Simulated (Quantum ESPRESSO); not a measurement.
# GaAs (6H polytype, cell built by hand): band edges, effective masses and transport, part 4 of 8

Wanted: the gap, valleys, effective masses and constant-relaxation-time transport of GaAs (6H polytype, cell built by hand).

Quantum ESPRESSO 7.5; DFT PBEsol, scalar-relativistic, plane waves, GBRV ultrasoft pseudopotentials.

So far, gap on the ground-state mesh (eV): step 2 (a first look on a coarse mesh) 0.456; step 3 (relaxing the structure) 0.446. The relaxed cell has a = 3.995, c = 19.629 Å (conventional setting).

### 5. Bands over the whole zone

Transport needs the bands over the whole zone. They are solved at fixed density on 12×12×4 points, with empty bands.

File nscf.in:

```
&CONTROL
  verbosity = 'high'
  calculation = 'nscf'
  prefix      = 'x'
  outdir      = './tmp'
  pseudo_dir  = './pseudo'
/
&SYSTEM
  nbnd = 90
  ibrav       = 0
  nat         = 12
  ntyp        = 2
  ecutwfc     = 45.0
  ecutrho     = 270.0
  occupations = 'fixed'
/
&ELECTRONS
  diago_full_acc = .true.
  diago_thr_init = 1.0d-9
  conv_thr         = 1.0d-12
  mixing_beta      = 0.7
  electron_maxstep = 100
/
ATOMIC_SPECIES
 Ga     69.7230  Ga.upf
 As     74.9216  As.upf
CELL_PARAMETERS angstrom
     3.994593580    0.000000000    0.000000000
    -1.997296790    3.459419518    0.000000000
     0.000000000    0.000000000   19.629020563
ATOMIC_POSITIONS crystal
 Ga     0.000000000   0.000000000  -0.000131942
 Ga     0.333333333   0.666666667   0.167017464
 Ga     0.666666667   0.333333333   0.333277305
 Ga     0.000000000   0.000000000   0.499868058
 Ga     0.666666667   0.333333333   0.667017464
 Ga     0.333333333   0.666666667   0.833277305
 As     0.000000000   0.000000000   0.125270708
 As     0.333333333   0.666666667   0.291640987
 As     0.666666667   0.333333333   0.457925479
 As     0.000000000   0.000000000   0.625270708
 As     0.666666667   0.333333333   0.791640987
 As     0.333333333   0.666666667   0.957925479
K_POINTS automatic
 12 12 4 0 0 0
```

Run with:

```console
> OMP_NUM_THREADS=1 mpirun -n 4 pw.x -nk 4 -in nscf.in > nscf.out
```

What it wrote:

```text
[banner, memory and clock lines left out]
Program PWSCF v.7.5

     Atomic positions and unit cell read from directory:
     ./tmp/x.save/

     Message from routine setup:
     using ibrav=0 with symmetry is DISCOURAGED, use correct ibrav instead

     G-vector sticks info

     bravais-lattice index     =            0
     lattice parameter (alat)  =       7.5487  a.u.
     unit-cell volume          =    1830.5056 (a.u.)^3
     number of atoms/cell      =           12
     number of atomic types    =            2
     number of electrons       =       144.00
     number of Kohn-Sham states=           90
     kinetic-energy cutoff     =      45.0000  Ry
     charge density cutoff     =     270.0000  Ry
     Exchange-correlation= SLA  PW   PSX  PSC
                           (   1   4  10   8   0   0   0)

     celldm(1)=   7.548688  celldm(2)=   0.000000  celldm(3)=   0.000000
     celldm(4)=   0.000000  celldm(5)=   0.000000  celldm(6)=   0.000000

     crystal axes: (cart. coord. in units of alat)
               a(1) = (   1.000000   0.000000   0.000000 )
               a(2) = (  -0.500000   0.866025   0.000000 )
               a(3) = (   0.000000   0.000000   4.913897 )

     reciprocal axes: (cart. coord. in units 2 pi/alat)
               b(1) = (  1.000000  0.577350 -0.000000 )
               b(2) = (  0.000000  1.154701  0.000000 )
               b(3) = (  0.000000 -0.000000  0.203504 )

     PseudoPot. # 1 for Ga read from file:
     ./pseudo/Ga.upf
     Pseudo is Ultrasoft + core correction, Zval = 19.0
     Using radial grid of  871 points,  6 beta functions with:
                l(1) =   0
                l(2) =   0
                l(3) =   1
                l(4) =   1
                l(5) =   2
                l(6) =   2
     Q(r) pseudized with  8 coefficients,  rinner =    1.250   1.250   1.250
                                                       1.250   1.250

     PseudoPot. # 2 for As read from file:
     ./pseudo/As.upf
     Pseudo is Ultrasoft + core correction, Zval =  5.0
     Using radial grid of  875 points,  6 beta functions with:
                l(1) =   0
                l(2) =   0
                l(3) =   1
                l(4) =   1
                l(5) =   2
                l(6) =   2
     Q(r) pseudized with  8 coefficients,  rinner =    1.300   1.300   1.300
                                                       1.300   1.300

     atomic species   valence    mass     pseudopotential
     Ga               19.00    69.72300     Ga( 1.00)
     As                5.00    74.92160     As( 1.00)

     12 Sym. Ops. (no inversion) found ( 6 have fractional translation)

   Cartesian axes

     site n.     atom                  positions (alat units)
         1        Ga     tau(   1) = (   0.0000000   0.0000000  -0.0006483  )
         2        Ga     tau(   2) = (  -0.0000000   0.5773503   0.8207066  )
         3        Ga     tau(   3) = (   0.5000000   0.2886751   1.6376903  )
         4        Ga     tau(   4) = (   0.0000000   0.0000000   2.4563000  )
         5        Ga     tau(   5) = (   0.5000000   0.2886751   3.2776550  )
         6        Ga     tau(   6) = (  -0.0000000   0.5773503   4.0946387  )
         7        As     tau(   7) = (   0.0000000   0.0000000   0.6155673  )
         8        As     tau(   8) = (  -0.0000000   0.5773503   1.4330937  )
         9        As     tau(   9) = (   0.5000000   0.2886751   2.2501985  )
        10        As     tau(  10) = (   0.0000000   0.0000000   3.0725157  )
        11        As     tau(  11) = (   0.5000000   0.2886751   3.8900421  )
        12        As     tau(  12) = (  -0.0000000   0.5773503   4.7071469  )

   Crystallographic axes

     site n.     atom                  positions (cryst. coord.)
         1        Ga     tau(   1) = (  0.0000000  0.0000000 -0.0001319  )
         2        Ga     tau(   2) = (  0.3333333  0.6666667  0.1670175  )
         3        Ga     tau(   3) = (  0.6666667  0.3333333  0.3332773  )
         4        Ga     tau(   4) = (  0.0000000  0.0000000  0.4998681  )
         5        Ga     tau(   5) = (  0.6666667  0.3333333  0.6670175  )
         6        Ga     tau(   6) = (  0.3333333  0.6666667  0.8332773  )
         7        As     tau(   7) = (  0.0000000  0.0000000  0.1252707  )
         8        As     tau(   8) = (  0.3333333  0.6666667  0.2916410  )
         9        As     tau(   9) = (  0.6666667  0.3333333  0.4579255  )
        10        As     tau(  10) = (  0.0000000  0.0000000  0.6252707  )
        11        As     tau(  11) = (  0.6666667  0.3333333  0.7916410  )
        12        As     tau(  12) = (  0.3333333  0.6666667  0.9579255  )

     number of k points=    57
                       cart. coord. in units 2pi/alat
        k(    1) = (   0.0000000   0.0000000   0.0000000), wk =   0.0034722
        k(    2) = (   0.0000000   0.0000000   0.0508761), wk =   0.0069444
        k(    3) = (   0.0000000   0.0000000  -0.1017522), wk =   0.0034722
        k(    4) = (   0.0000000   0.0962250   0.0000000), wk =   0.0208333
        k(    5) = (   0.0000000   0.0962250   0.0508761), wk =   0.0416667
        k(    6) = (   0.0000000   0.0962250  -0.1017522), wk =   0.0208333
        [...]

                       cryst. coord.
        k(    1) = (   0.0000000   0.0000000   0.0000000), wk =   0.0034722
        k(    2) = (   0.0000000   0.0000000   0.2500000), wk =   0.0069444
        k(    3) = (   0.0000000   0.0000000  -0.5000000), wk =   0.0034722
        k(    4) = (   0.0000000   0.0833333   0.0000000), wk =   0.0208333
        k(    5) = (   0.0000000   0.0833333   0.2500000), wk =   0.0416667
        k(    6) = (   0.0000000   0.0833333  -0.5000000), wk =   0.0208333
        [...]

     Dense  grid:   137247 G-vectors     FFT dimensions: (  40,  40, 200)

     Smooth grid:    74481 G-vectors     FFT dimensions: (  36,  36, 160)

     Dynamical RAM for                 wfc:      12.81 MB

     Dynamical RAM for     wfc (w. buffer):      12.81 MB

     Dynamical RAM for           str. fact:       4.19 MB

     Dynamical RAM for           local pot:       0.00 MB

     Dynamical RAM for          nlocal pot:      30.75 MB

     Dynamical RAM for                qrad:       2.64 MB

     Dynamical RAM for          rho,v,vnew:      13.61 MB

     Dynamical RAM for           G-vectors:       8.42 MB

     Dynamical RAM for          h,s,v(r/c):       1.48 MB

     Dynamical RAM for          <psi|beta>:       0.30 MB

     Dynamical RAM for                 psi:      25.63 MB

     Dynamical RAM for                hpsi:      25.63 MB

     Dynamical RAM for                spsi:      25.63 MB

     Dynamical RAM for      wfcinit/wfcrot:      25.81 MB

     Dynamical RAM for           addusdens:     102.09 MB

     The potential is recalculated from file :
     ./tmp/x.save/charge-density

     Starting wfcs are   96 randomized atomic wfcs

     Band Structure Calculation
     Davidson diagonalization with overlap

     Computing kpt #:     1  of    15 on this pool

     Computing kpt #:     2  of    15 on this pool

     Computing kpt #:     3  of    15 on this pool

     Computing kpt #:     4  of    15 on this pool

     Computing kpt #:     5  of    15 on this pool

     Computing kpt #:     6  of    15 on this pool

     Computing kpt #:     7  of    15 on this pool

     Computing kpt #:     8  of    15 on this pool

     Computing kpt #:     9  of    15 on this pool

     Computing kpt #:    10  of    15 on this pool

     Computing kpt #:    11  of    15 on this pool

     Computing kpt #:    12  of    15 on this pool

     Computing kpt #:    13  of    15 on this pool

     Computing kpt #:    14  of    15 on this pool

     Computing kpt #:    15  of    15 on this pool

     ethr =  1.00E-09,  avg # of iterations = 48.1

     End of band structure calculation

          k = 0.0000 0.0000 0.0000 (  9151 PWs)   bands (ev):

   -86.9869 -86.9868 -86.9861 -86.9861 -86.9860 -86.9860 -86.9788 -86.9788
   -86.9786 -86.9786 -86.9785 -86.9784 -86.9769 -86.9769 -86.9751 -86.9751
   -86.9750 -86.9750  -7.6758  -7.6613  -7.6526  -7.6191  -7.6122  -7.5938
    -7.5938  -7.5922  -7.5922  -7.5922  -7.5819  -7.5819  -7.5787  -7.5787
    -7.5750  -7.5750  -7.5735  -7.5735  -7.5177  -7.5177  -7.5177  -7.5177
    -7.5117  -7.5117  -7.5108  -7.5108  -7.5051  -7.5051  -7.5042  -7.5042
    -5.6098  -5.2983  -5.2780  -4.4605  -4.4539  -3.8360   0.4666   1.7144
     1.7407   4.3761   4.3981   5.9924   5.9924   6.2096   6.2096   6.2348
     6.2348   6.7665   6.7665   6.8195   6.8195   7.1169   7.1798   7.1798
     7.6257   8.0020   8.1862   8.3669   8.7121   8.9221  10.7841  10.7841
    10.9079  11.1631  11.1631  11.4070  11.4070  11.6525  11.6525  11.7097
    11.7397  12.0045

          k = 0.0000 0.0000 0.0509 (  9217 PWs)   bands (ev):

   -86.9871 -86.9870 -86.9861 -86.9861 -86.9861 -86.9861 -86.9789 -86.9789
   -86.9787 -86.9787 -86.9787 -86.9785 -86.9772 -86.9772 -86.9752 -86.9752
   -86.9752 -86.9752  -7.6746  -7.6658  -7.6467  -7.6266  -7.6057  -7.5939
    -7.5936  -7.5936  -7.5924  -7.5924  -7.5815  -7.5815  -7.5792  -7.5792
    -7.5747  -7.5747  -7.5736  -7.5736  -7.5177  -7.5177  -7.5177  -7.5177
[...]
12.0159  12.0159

          k = 0.0000 0.0000-0.1018 (  9224 PWs)   bands (ev):

[...]
12.0521  12.0521

          k = 0.0000 0.0962 0.0000 (  9262 PWs)   bands (ev):

[...]
11.9650  12.0439

     [... levels at further points cut ...]
          k = 0.3333 0.5774-0.1018 (  9318 PWs)   bands (ev):

[...]
-7.5688  -7.5688  -7.5667  -7.5667  -7.5609  -7.5609  -7.5559  -7.5559
    -7.5507  -7.5507  -7.5505  -7.5505  -7.5241  -7.5241  -7.5235  -7.5235
    -7.5135  -7.5135  -7.5126  -7.5126  -7.5078  -7.5078  -7.5059  -7.5059
    -3.2961  -3.2961  -3.2697  -3.2697  -3.2561  -3.2561   0.5393   0.5393
     0.6491   0.6491   0.7656   0.7656   2.9634   2.9634   3.2654   3.2654
     3.6570   3.6570   4.6367   4.6367   4.9395   4.9395   5.1364   5.1364
     9.7112   9.7112   9.7612   9.7612   9.9115   9.9115  12.0167  12.0167
    12.4934  12.4934  12.9869  12.9869  13.3805  13.3805  13.4461  13.4461
    13.5237  13.5237

     highest occupied, lowest unoccupied level (ev):     7.1798    7.6257

     XML data file, pseudopotentials, collected wavefunctions
```

Wall time 5.7 min (4 MPI ranks of Arm Neoverse V1, shared host); peak memory 0.21 GiB; 23 min of CPU time.

Numbers from this step:

- gap on the band mesh: 0.4459 eV

(Continued in part 5 of 8.)

[Launcher and loader lines and one remark on files are left out of these logs.]

[Logs are printed without paths, hosts, clocks, repeated set-up lines and the standing remarks that a program may print on its own settings, such as how far it seeks lower states.]

[Hosts, paths, dates, database ids (printed as entryN), source tags and the programs' standing remarks are cut or masked in the printed files.]
